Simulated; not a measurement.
## Simulated STM of Rh(111)-(2x2)-Cl, top site

Wanted: filled- and empty-state images of Rh(111)-(2x2)-Cl, top site.

Program: an electronic-structure code. Level of theory: plane-wave DFT, r2SCAN, built-in PAW, in the first sound run; inputs show where later runs differ. Results are calculated unless marked as measured.

Report form: the programs' logs are mostly left out.

### 1. The starting structure

The cell holds 17 atoms: 16 Rh and 1 Cl. Cell: a = 5.374 Å, b = 5.374 Å, c = 26.070 Å, α = 90.0°, β = 90.0°, γ = 60.0°. Vacuum lies along c.

### 2. Relaxation

The structure is relaxed first, because levels and dipoles at a surface follow the positions of the outer atoms.

input.yaml

```yaml
crystal:
  lattice:
    - [5.374011537, 0.0, 0.0]
    - [2.6870057685, 4.6540305113, 0.0]
    - [0.0, 0.0, 26.0701145914]
  atoms:
    - { symbol: Rh, position: [0.0, 0.0, 0.3260438296] }
    - { symbol: Rh, position: [0.0, 0.5, 0.3260438296] }
    - { symbol: Rh, position: [0.5, 0.0, 0.3260438296] }
    - { symbol: Rh, position: [0.5, 0.5, 0.3260438296] }
    - { symbol: Rh, position: [0.16666667, 0.16666667, 0.4101988499] }
    - { symbol: Rh, position: [0.16666667, 0.66666667, 0.4101988499] }
    - { symbol: Rh, position: [0.66666667, 0.16666667, 0.4101988499] }
    - { symbol: Rh, position: [0.66666667, 0.66666667, 0.4101988499] }
    - { symbol: Rh, position: [0.33333333, 0.33333333, 0.4943538702] }
    - { symbol: Rh, position: [0.33333333, 0.83333333, 0.4943538702] }
    - { symbol: Rh, position: [0.83333333, 0.33333333, 0.4943538702] }
    - { symbol: Rh, position: [0.83333333, 0.83333333, 0.4943538702] }
    - { symbol: Rh, position: [0.0, 0.0, 0.5785088905] }
    - { symbol: Rh, position: [0.0, 0.5, 0.5785088905] }
    - { symbol: Rh, position: [0.5, 0.0, 0.5785088905] }
    - { symbol: Rh, position: [0.5, 0.5, 0.5785088905] }
    - { symbol: Cl, position: [0.0, 0.0, 0.6739561704] }
kpoints:
  mp_grid: { grid: [6, 6, 1] }
hamiltonian:
  xc: r2scan
scf:
  occupations: { method: fermi_dirac, width: 0.1 }
  convergence: { dr2_threshold: 1.0e-08 }
efield:
  axis: 3
  dipole_correction: true
  ramp_position: 0.97
  ramp_width: 0.06
relax:
  f_tol: 0.015
  max_steps: 90
  constraints: [{ sites: [0, 1, 2, 3, 4, 5, 6, 7] }]
output:
  write_potential: true
  write_density: true
  volumetric_format: npy
```

On the command line:

```console
dft run input.yaml --threads 8 --pin off --max-ram 12288MiB --backend cpu --events-out ev --progress --plain --runs-dir out
```

It took 1.9 min on 8 threads of Arm Neoverse V2, shared host; peak memory 5.5 GiB; 15 min of CPU time.

This run has no spin polarisation although its electron count is odd.

The steps of the relaxation:

```tsv
step	energy less that of the first step (eV)	largest force component (eV/Å)
1	0.0000	1.7569
2	-0.2575	0.5166
3	-0.2800	0.1174
4	-0.2810	0.0053
```

The run keeps the 6 symmetry operations that it works with, so distortions that break them were not tested.

The atoms that moved most (Å):

```tsv
atom	dx	dy	dz	length
Cl17	0.000	0.000	-0.275	0.275
Rh16	0.002	0.001	-0.077	0.077
Rh15	0.000	-0.002	-0.077	0.077
Rh14	-0.002	0.001	-0.077	0.077
Rh9	0.000	0.000	-0.047	0.047
Rh13	0.000	0.000	-0.046	0.046
Rh12	0.002	0.001	-0.030	0.030
Rh11	0.000	-0.003	-0.030	0.030
```

Numbers from this step:

| Property | Result |
| --- | --- |
| energy at zero smearing | -103722.5148 eV |
| work function, upper face | 6.242 eV |
| work function, lower face | 5.140 eV |
| dipole along the normal | -0.1523 e·Å |
| step between the vacuum levels | 1.102 eV |

The relaxation took 4 steps and lowered the energy by 0.28 eV; the largest force on the free atoms ends at 0.0053 eV/Å.

The work function of the upper face is 6.24 eV.

### 3. Band densities for the images

This step: plane-wave DFT, r2SCAN, built-in PAW; Tersoff-Hamann images.

In the Tersoff-Hamann model the current follows the density of the states between the Fermi level and the bias, at the tip's place. That density is a faint tail, so the mesh is dense, empty bands are added and converged tightly, and narrow windows give the spectrum.

input.yaml

```yaml
crystal:
  lattice:
    - [5.374011537, 0.0, 0.0]
    - [2.6870057685, 4.6540305113, 0.0]
    - [0.0, 0.0, 26.0701145914]
  atoms:
    - { symbol: Rh, position: [0.0, 0.0, 0.3260438296] }
    - { symbol: Rh, position: [0.0, 0.5, 0.3260438296] }
    - { symbol: Rh, position: [0.5, 0.0, 0.3260438296] }
    - { symbol: Rh, position: [0.5, 0.5, 0.3260438296] }
    - { symbol: Rh, position: [0.1666666667, 0.1666666667, 0.4101988499] }
    - { symbol: Rh, position: [0.1666666667, 0.6666666667, 0.4101988499] }
    - { symbol: Rh, position: [0.6666666667, 0.1666666667, 0.4101988499] }
    - { symbol: Rh, position: [0.6666666667, 0.6666666667, 0.4101988499] }
    - { symbol: Rh, position: [0.3333333333, 0.3333333333, 0.4925336286] }
    - { symbol: Rh, position: [0.332744563, 0.8336277185, 0.4932206446] }
    - { symbol: Rh, position: [0.8336277185, 0.332744563, 0.4932206446] }
    - { symbol: Rh, position: [0.8336277185, 0.8336277185, 0.4932206446] }
    - { symbol: Rh, position: [0.0, 0.0, 0.5767428887] }
    - { symbol: Rh, position: [-0.0004556553, 0.5002278276, 0.5755652587] }
    - { symbol: Rh, position: [0.5002278276, -0.0004556553, 0.5755652587] }
    - { symbol: Rh, position: [0.5002278276, 0.5002278276, 0.5755652587] }
    - { symbol: Cl, position: [0.0, 0.0, 0.6634179032] }
kpoints:
  mp_grid: { grid: [12, 12, 1] }
hamiltonian:
  xc: r2scan
scf:
  occupations: { method: fermi_dirac, width: 0.05 }
  convergence: { dr2_threshold: 1.0e-09 }
  n_extra_bands: 33
efield:
  axis: 3
  dipole_correction: true
  ramp_position: 0.97
  ramp_width: 0.06
output:
  band_densities:
    - { e_range: [-0.05, 0] }
    - { e_range: [-0.4, 0] }
    - { e_range: [-1.2, 0] }
    - { e_range: [0, 0.05] }
    - { e_range: [0, 0.4] }
    - { e_range: [0, 1.2] }
    - { e_range: [-2.0, -1.8] }
    - { e_range: [-1.8, -1.6] }
    - { e_range: [-1.6, -1.4] }
    - { e_range: [-1.4, -1.2] }
    - { e_range: [-1.2, -1.0] }
    - { e_range: [-1.0, -0.8] }
    - { e_range: [-0.8, -0.6] }
    - { e_range: [-0.6, -0.4] }
    - { e_range: [-0.4, -0.2] }
    - { e_range: [-0.2, 0.0] }
    - { e_range: [0.0, 0.2] }
    - { e_range: [0.2, 0.4] }
    - { e_range: [0.4, 0.6] }
    - { e_range: [0.6, 0.8] }
    - { e_range: [0.8, 1.0] }
    - { e_range: [1.0, 1.2] }
    - { e_range: [1.2, 1.4] }
    - { e_range: [1.4, 1.6] }
    - { e_range: [1.6, 1.8] }
    - { e_range: [1.8, 2.0] }
  band_residual_tolerance: 0.0001
  dos: { projected: true, e_range: [-5, 4] }
  write_potential: true
  write_density: true
  volumetric_format: npy
```

It took 2.1 min on 8 threads; peak memory 7.2 GiB.

This step gave:

| Item | Value |
| --- | --- |
| energy at zero smearing | -103722.5014 eV |
| work function, upper face | 6.257 eV |
| work function, lower face | 5.145 eV |
| dipole along the normal | -0.1537 e·Å |
| decay constant at -0.05 V | 1.454 Å⁻¹ |
| decay constant at -0.4 V | 1.469 Å⁻¹ |
| decay constant at -1.2 V | 1.521 Å⁻¹ |
| decay constant at +0.05 V | 1.410 Å⁻¹ |
| decay constant at +0.4 V | 1.416 Å⁻¹ |
| decay constant at +1.2 V | 1.339 Å⁻¹ |
| step between the vacuum levels | 1.112 eV |

Tip height over the top atom over a1 and a2. Constant current at the density 2.560e-09 e/Å^3, sample bias +0.05 V.

Ten even steps from '0' (4.22 Å) to '9' (4.74 Å):
```
99998765432234567899
99998765432223456789
99998776432112346778
88888766432111234667
77777765432111123456
66676665432110112345
45555554432110011234
34444444332111111123
23333333322211111122
22222222222222222222
22111111112233333333
33210000012334444444
44321000012344556655
65432100012345666766
76543210012345677777
87654321012345678888
98775432112345778999
99876543212345678999
99987654322345678999
99998764322234678999
```
Columns: a1 from 0 to 0.95; rows upwards: a2 from 0 to 0.95.

Tip height over the top atom over a1 and a2. Constant current at the density 2.019e-06 e/Å^3, sample bias +0.4 V.

Ten even steps from '0' (2.31 Å) to '9' (3.37 Å):
```
99998876432234678899
99999876532123567899
99998876542112456788
88988876542111245678
78888776543100134567
67777766542100012456
56666665432100001234
44555554432110001123
23344443322111111112
22222222222222232222
22111111112233444433
43210000012344555554
54321000012345666666
66542100012456677777
77654210012456778888
88765421012456788898
98876542112456788999
99987653212356789999
99988764322346788999
99998765422245678999
```
Columns: a1 from 0 to 0.95; rows upwards: a2 from 0 to 0.95.

Tip height over the top atom over a1 and a2. Constant current at the density 3.468e-07 e/Å^3, sample bias -0.05 V.

Ten even steps from '0' (1.94 Å) to '9' (3.43 Å):
```
99999876543345678999
99999877543234577899
99999887643223467889
89998877653212356778
88888877653200235677
77787776543200023456
66777766543200002345
45566655443210001234
34445544433222222223
23333333332333333333
33222222223344455444
44321111123445566655
65432111123456677776
76543211123456777877
87765321123567788888
88776532123567788999
99887643223467889999
99987754323457789999
99998765433456789999
99998876432346788999
```
Columns: a1 from 0 to 0.95; rows upwards: a2 from 0 to 0.95.

Tip height over the top atom over a1 and a2. Constant current at the density 4.345e-09 e/Å^3, sample bias -0.05 V.

Ten even steps from '0' (4.01 Å) to '9' (4.83 Å):
```
99998875432234578899
99998876432123467889
99998876532112356788
88888876542111245678
78888776542100124567
67777765432100012345
55666655432100001234
34555554332110001123
23344443322111111112
22222222222222222222
22211111122233344333
33211000112334455544
54321000012345566665
65542100012455677777
77654210012456778888
88765421112456788888
98876542112456788999
99887653222356788999
99988754322345788999
99998765322235678999
```
Columns: a1 from 0 to 0.95; rows upwards: a2 from 0 to 0.95.

Density over a1 and a2. Constant height 4.5 Å over the top atom, sample bias +0.05 V.

Values in units of 1e-9 e/Å³, 12 rows by 16 columns, each cell a mean:
```
5.0 5.0 4.7 4.2 3.6 2.9 2.4 2.0 1.7 1.8 2.0 2.4 3.0 3.7 4.3 4.7
4.4 4.6 4.5 4.2 3.6 3.1 2.5 2.1 1.7 1.6 1.7 2.0 2.5 3.0 3.5 4.0
3.6 3.9 3.9 3.8 3.4 3.0 2.5 2.1 1.7 1.6 1.5 1.6 1.9 2.3 2.8 3.2
2.7 2.9 3.0 3.0 2.9 2.6 2.3 2.0 1.7 1.5 1.4 1.4 1.6 1.8 2.1 2.4
2.1 2.2 2.3 2.3 2.3 2.2 2.1 1.9 1.7 1.6 1.5 1.5 1.5 1.6 1.7 1.9
1.7 1.8 1.8 1.8 1.8 1.8 1.8 1.7 1.7 1.7 1.7 1.7 1.7 1.7 1.7 1.7
1.9 1.7 1.6 1.5 1.4 1.4 1.5 1.6 1.7 1.9 2.0 2.1 2.2 2.2 2.1 2.0
2.4 2.1 1.8 1.6 1.4 1.3 1.3 1.5 1.7 2.0 2.3 2.5 2.7 2.8 2.8 2.6
3.1 2.7 2.3 1.9 1.6 1.4 1.3 1.4 1.7 2.1 2.5 2.9 3.3 3.5 3.5 3.4
4.1 3.7 3.1 2.6 2.0 1.7 1.5 1.5 1.7 2.1 2.6 3.1 3.7 4.1 4.3 4.3
4.8 4.4 3.9 3.3 2.6 2.1 1.8 1.6 1.7 2.0 2.5 3.1 3.8 4.3 4.7 4.9
5.1 4.9 4.5 3.9 3.1 2.6 2.1 1.8 1.7 1.9 2.3 2.8 3.6 4.2 4.7 5.0
```
Columns: a1 from 0 to 0.95; rows upwards: a2 from 0 to 0.95.

The local density of states 4 A over the top atom by energy, zero at the Fermi level; values in e/(Å³ eV):

```tsv
energy (eV)	mean over the cell	over Cl (atom 17)	over Rh (atom 13)
-1.90	1.9e-7	4.1e-7	4.1e-7
-1.70	2.0e-7	3.8e-7	3.8e-7
-1.50	1.9e-7	3.1e-7	3.1e-7
-1.30	2.8e-7	5.1e-7	5.1e-7
-1.10	2.5e-7	3.8e-7	3.8e-7
-0.90	1.1e-7	1.0e-7	1.0e-7
-0.70	1.2e-7	1.7e-7	1.7e-7
-0.50	2.1e-7	3.3e-7	3.3e-7
-0.30	3.2e-7	6.7e-7	6.7e-7
-0.10	2.9e-7	7.2e-7	7.2e-7
-0.03	3.7e-7	1.1e-6	1.1e-6
0.03	2.1e-7	4.7e-7	4.7e-7
0.10	1.6e-7	2.8e-7	2.8e-7
0.30	4.1e-7	1.1e-6	1.1e-6
0.50	2.5e-7	8.1e-7	8.1e-7
0.70	1.0e-6	3.7e-6	3.7e-6
0.90	4.8e-7	1.5e-6	1.5e-6
1.10	1.2e-6	3.3e-6	3.3e-6
1.30	1.5e-6	4.7e-6	4.7e-6
1.50	8.4e-7	2.4e-6	2.4e-6
1.70	6.7e-7	1.5e-6	1.5e-6
1.90	3.0e-7	6.2e-7	6.2e-7
```

States from -1.2 to 0 eV. Table of planar mean of the window's density by height over the top atom:

```tsv
height over the top atom (Å)	planar mean of the window's density (e/Å³)
1.50	7.0e-4
1.75	3.1e-4
2.00	1.4e-4
2.25	6.1e-5
2.50	2.7e-5
2.75	1.2e-5
3.00	5.6e-6
3.25	2.6e-6
3.50	1.2e-6
3.75	5.5e-7
4.00	2.6e-7
4.25	1.2e-7
4.50	5.7e-8
4.75	2.7e-8
5.00	1.3e-8
5.25	6.1e-9
5.50	2.9e-9
5.75	1.4e-9
6.00	6.8e-10
6.25	3.3e-10
6.50	1.6e-10
6.75	7.7e-11
7.00	3.7e-11
```

Projected DOS per atom over height of the atomic layer and energy from the Fermi level. Layers: Rh4 Rh4 Rh4 Rh4 Cl from below.

Values in states/eV, 22 rows by 5 columns, each cell a mean:
```
0.18 0.19 0.17 0.21 0.06
0.14 0.14 0.14 0.16 0.05
0.26 0.22 0.21 0.28 0.09
0.21 0.18 0.17 0.22 0.08
0.28 0.23 0.21 0.28 0.12
0.21 0.16 0.16 0.20 0.08
0.34 0.23 0.24 0.34 0.24
0.84 0.74 0.74 0.90 0.18
1.70 2.02 1.95 1.61 0.24
1.71 1.42 1.48 1.56 0.30
1.72 1.14 1.07 1.75 0.54
2.02 1.29 1.16 1.93 0.51
1.61 1.08 1.06 1.51 0.77
1.83 1.35 1.22 1.63 0.89
1.80 1.08 0.98 1.49 0.73
2.04 1.20 1.15 1.71 0.75
2.14 1.92 2.15 1.94 1.41
1.58 1.92 1.99 1.58 1.39
0.93 1.07 1.16 0.89 1.70
1.23 1.19 1.24 1.22 1.46
1.27 1.34 1.09 1.46 1.32
1.38 1.42 1.10 1.52 1.10
```
Columns: height of the atomic layer (Å) from 8.5 to 17.3; rows upwards: energy from the Fermi level (eV) from -4.97 to 3.92.

Band density in the ca plane at fractional y = 0.000, with atoms of Rh and Cl within 0.2 Å of it.

Values in units of 1e-2 Å⁻³, 8 rows by 16 columns, each cell a mean:
```
3.9 0.7 0.2 0.1 0.2 0.1 1.5 1.5 0.2 0.3 0.1 0.0 0.0 0.0 0.0 0.0
0.4 0.1 0.9 0.3 0.7 0.4 0.2 0.2 0.0 0.1 0.0 0.0 0.0 0.0 0.0 0.0
0.9 0.2 0.6 0.2 0.6 0.3 0.5 0.5 0.1 0.0 0.0 0.0 0.0 0.0 0.0 0.0
6.1 1.1 0.1 0.0 0.1 0.1 2.9 2.7 0.2 0.0 0.0 0.0 0.0 0.0 0.0 0.0
4.0 0.8 0.2 0.1 0.2 0.1 2.0 2.0 0.1 0.0 0.0 0.0 0.0 0.0 0.0 0.0
0.4 0.1 0.8 0.2 0.7 0.4 0.2 0.2 0.0 0.0 0.0 0.0 0.0 0.0 0.0 0.0
0.9 0.2 0.7 0.2 0.5 0.3 0.4 0.4 0.1 0.2 0.0 0.0 0.0 0.0 0.0 0.0
6.2 1.0 0.1 0.0 0.1 0.1 1.7 1.8 0.2 0.3 0.1 0.0 0.0 0.0 0.0 0.0
```
Columns run along c (16.0 Å, from fractional 0.31 to 0.93 of the cell), rows up along a (5.4 Å). Atoms in or near the plane, at fractional coordinates: Rh at (0.33, 0.00), Rh at (0.33, 0.50), Rh at (0.58, 0.00), Rh at (0.58, 0.50), Cl at (0.66, 0.00).

Band density in the ca plane at fractional y = 0.000, with atoms of Rh and Cl within 0.2 Å of it.

Ten steps, logarithmic in the rise over the least value, from '0' (0.00 Å⁻³) to '9' (0.54 Å⁻³), each cell a mean:
```
99863011100111113688851234431000000000000000
77641133311233212566641134421000000000000000
33321355432355421233320022210000000000000000
22211355432455531122221001100000000000000000
55431244321344322455532100000000000000000000
88752122210122114787753100000000000000000000
99963011100011015899864200000000000000000000
99862011100111114798864200000000000000000000
77641133311233213566643100000000000000000000
33321355432355421233321000000000000000000000
22211355432355531122220011110000000000000000
55431244321344322455531133321000000000000000
88752122210122113687751245431000000000000000
99973011100011113589741232331000000000000000
```
Columns run along c (16.0 Å, from fractional 0.31 to 0.93 of the cell), rows up along a (5.4 Å). Atoms in or near the plane, at fractional coordinates: Rh at (0.33, 0.00), Rh at (0.33, 0.50), Rh at (0.58, 0.00), Rh at (0.58, 0.50), Cl at (0.66, 0.00).

Band density in the ca plane at fractional y = 0.000, with atoms of Rh and Cl within 0.2 Å of it.

Ten steps, logarithmic in the rise over the least value, from '0' (0.0 Å⁻³) to '9' (1.4 Å⁻³), each cell a mean:
```
99863112111111113799851245431000000000000000
77642233322233223676741245531000000000000000
44322355432345421333420123321000000000000000
33222465433356531233321011100000000000000000
55532344432344322456542100000000000000000000
88852122211222114788853100000000000000000000
99963011100111015899863200000000000000000000
99862112111121114799863100000000000000000000
77642233322233213677752100000000000000000000
44322355432345421344431000000000000000000000
33222465432356531223320012210000000000000000
55532344432344322455531134421000000000000000
88852122211222113787851245531000000000000000
99963011100111113599841232321000000000000000
```
Columns run along c (16.0 Å, from fractional 0.31 to 0.93 of the cell), rows up along a (5.4 Å). Atoms in or near the plane, at fractional coordinates: Rh at (0.33, 0.00), Rh at (0.33, 0.50), Rh at (0.58, 0.00), Rh at (0.58, 0.50), Cl at (0.66, 0.00).

By hand: a state at energy E under a flat barrier decays with κ = 0.512 √(barrier in eV) Å⁻¹. For the window at +0.05 V the mean barrier is 6.26 − (+0.03) = 6.23 eV, so κ = 1.28 Å⁻¹ for states at the zone centre; the fit gives 1.41 Å⁻¹. It is larger, as for states with momentum along the surface, which decay faster.

Over the biases and setpoints the corrugation runs from 0.37 to 1.6 Å.

### 4. A changed input

A run with a changed input: it repeats the earlier run that gave the images with kpoints.mp_grid.grid from [12, 12, 1] to [4, 4, 1]; its output block differs too.

input.yaml, the sections that differ from step 3:

```yaml
kpoints:
  mp_grid: { grid: [4, 4, 1] }
output:
  band_densities: [{ e_range: [-0.4, 0] }, { e_range: [0, 0.4] }]
  write_potential: true
  write_density: true
  volumetric_format: npy
# crystal, hamiltonian, scf, efield: as in step 3
```

It took 25 s on 8 threads; peak memory 3.2 GiB; 3.2 min of CPU time.

```tsv
quantity	this run	earlier run	difference
work function, upper face (eV)	6.221	6.257	-0.037
work function, lower face (eV)	5.120	5.145	-0.025
dipole along the normal (e·Å)	-0.1521	-0.1537	0.0016
decay constant at -0.4 V (Å⁻¹)	1.472	1.469	0.0027
corrugation at -0.4 V, setpoint from 3 Å (Å)	1.116	1.001	0.11
decay constant at +0.4 V (Å⁻¹)	1.446	1.416	0.030
corrugation at +0.4 V, setpoint from 3 Å (Å)	1.011	1.069	-0.058
```

What moves beyond 0.01 in its unit (for the dipole 0.5 % and 5e-5 e·Å, for corrugations under 0.1 Å a tenth of their size): corrugation at -0.4 V, setpoint from 3 Å (+0.114 Å), corrugation at +0.4 V, setpoint from 3 Å (-0.0578 Å), work function, upper face (-0.0367 eV), decay constant at +0.4 V (+0.0301 Å⁻¹) and work function, lower face (-0.0252 eV), among others.

The change shows in the results, which are not taken further.

### 5. A changed input

An input spoilt on purpose, to show how the run answers: it repeats the earlier run that gave the images with scf.occupations from method: fermi_dirac, width: 0.05 to method: methfessel_paxton, width: 1.0, and scf.max_iter set to 50; its output block differs too.

input.yaml, as its differences from that of step 4:

```diff
@@ -24,3 +24,3 @@
 kpoints:
-  mp_grid: { grid: [4, 4, 1] }
+  mp_grid: { grid: [12, 12, 1] }
 hamiltonian:
@@ -28,5 +28,6 @@
 scf:
-  occupations: { method: fermi_dirac, width: 0.05 }
+  occupations: { method: methfessel_paxton, width: 1.0 }
   convergence: { dr2_threshold: 1.0e-09 }
   n_extra_bands: 33
+  max_iter: 50
 efield:
```

Run time: 2 min. Hardware: 8 threads; peak memory 7.2 GiB.

```tsv
quantity	this run	earlier run	difference
work function, upper face (eV)	6.238	6.257	-0.019
work function, lower face (eV)	5.146	5.145	8.8e-4
dipole along the normal (e·Å)	-0.1509	-0.1537	0.0027
decay constant at -0.4 V (Å⁻¹)	1.467	1.469	-0.0028
corrugation at -0.4 V, setpoint from 3 Å (Å)	1.024	1.001	0.023
decay constant at +0.4 V (Å⁻¹)	1.416	1.416	-6.7e-4
corrugation at +0.4 V, setpoint from 3 Å (Å)	0.9601	1.069	-0.11
```

What moves beyond 0.01 in its unit (for the dipole 0.5 % and 5e-5 e·Å, for corrugations under 0.1 Å a tenth of their size): corrugation at +0.4 V, setpoint from 3 Å (-0.109 Å), dipole along the normal (+0.00275 e·Å), corrugation at -0.4 V, setpoint from 3 Å (+0.0229 Å) and work function, upper face (-0.019 eV).

The fault (a smearing of electronvolts) shows in the results, which are not taken further.

### 6. Outcome

```
work function                                                          : 6.26 eV
filled states, sample bias -0.05 V, setpoint the mean density at 3 Å   : corrugation 1.5 Å, highest over Cl
filled states, sample bias -0.05 V, setpoint the mean density at 4.5 Å : corrugation 0.83 Å, highest over Cl
filled states, sample bias -0.4 V, setpoint the mean density at 3 Å    : corrugation 1.0 Å, highest over Cl
filled states, sample bias -0.4 V, setpoint the mean density at 4.5 Å  : corrugation 0.53 Å, highest over Cl
filled states, sample bias -1.2 V, setpoint the mean density at 3 Å    : corrugation 0.73 Å, highest over Cl
filled states, sample bias -1.2 V, setpoint the mean density at 4.5 Å  : corrugation 0.37 Å, highest over Cl
empty states, sample bias +0.05 V, setpoint the mean density at 3 Å    : corrugation 1.0 Å, highest over Cl
empty states, sample bias +0.05 V, setpoint the mean density at 4.5 Å  : corrugation 0.52 Å, highest over Cl
empty states, sample bias +0.4 V, setpoint the mean density at 3 Å     : corrugation 1.1 Å, highest over Cl
empty states, sample bias +0.4 V, setpoint the mean density at 4.5 Å   : corrugation 0.58 Å, highest over Cl
empty states, sample bias +1.2 V, setpoint the mean density at 3 Å     : corrugation 1.6 Å, highest over Cl
empty states, sample bias +1.2 V, setpoint the mean density at 4.5 Å   : corrugation 0.80 Å, highest over Cl
```

**Reading.** The bright spots lie over Cl in the filled states and over Cl in the empty states, with corrugations from 0.37 to 1.6 Å. Between 3 and 5 Å the density falls as exp(−2κz) with κ from 1.34 to 1.52 Å⁻¹, so the current drops by a factor of 15 to 21 per ångström. Windows of 0.1 eV or less hold few states of the mesh, so their images are sensitive to sampling. The Tersoff-Hamann model takes an s-wave tip and leaves out forces between tip and sample. The in-plane cell was held at the value typed in, not relaxed. Spin-orbit coupling is left out, which matters for the bands of elements this heavy.

[Logs are printed without paths, hosts, clocks, repeated set-up lines and the standing remarks that a program may print on its own settings, such as how far it seeks lower states.]

[Hosts, paths, dates, database ids (printed as entryN), source tags and the programs' standing remarks are cut or masked in the printed files.]
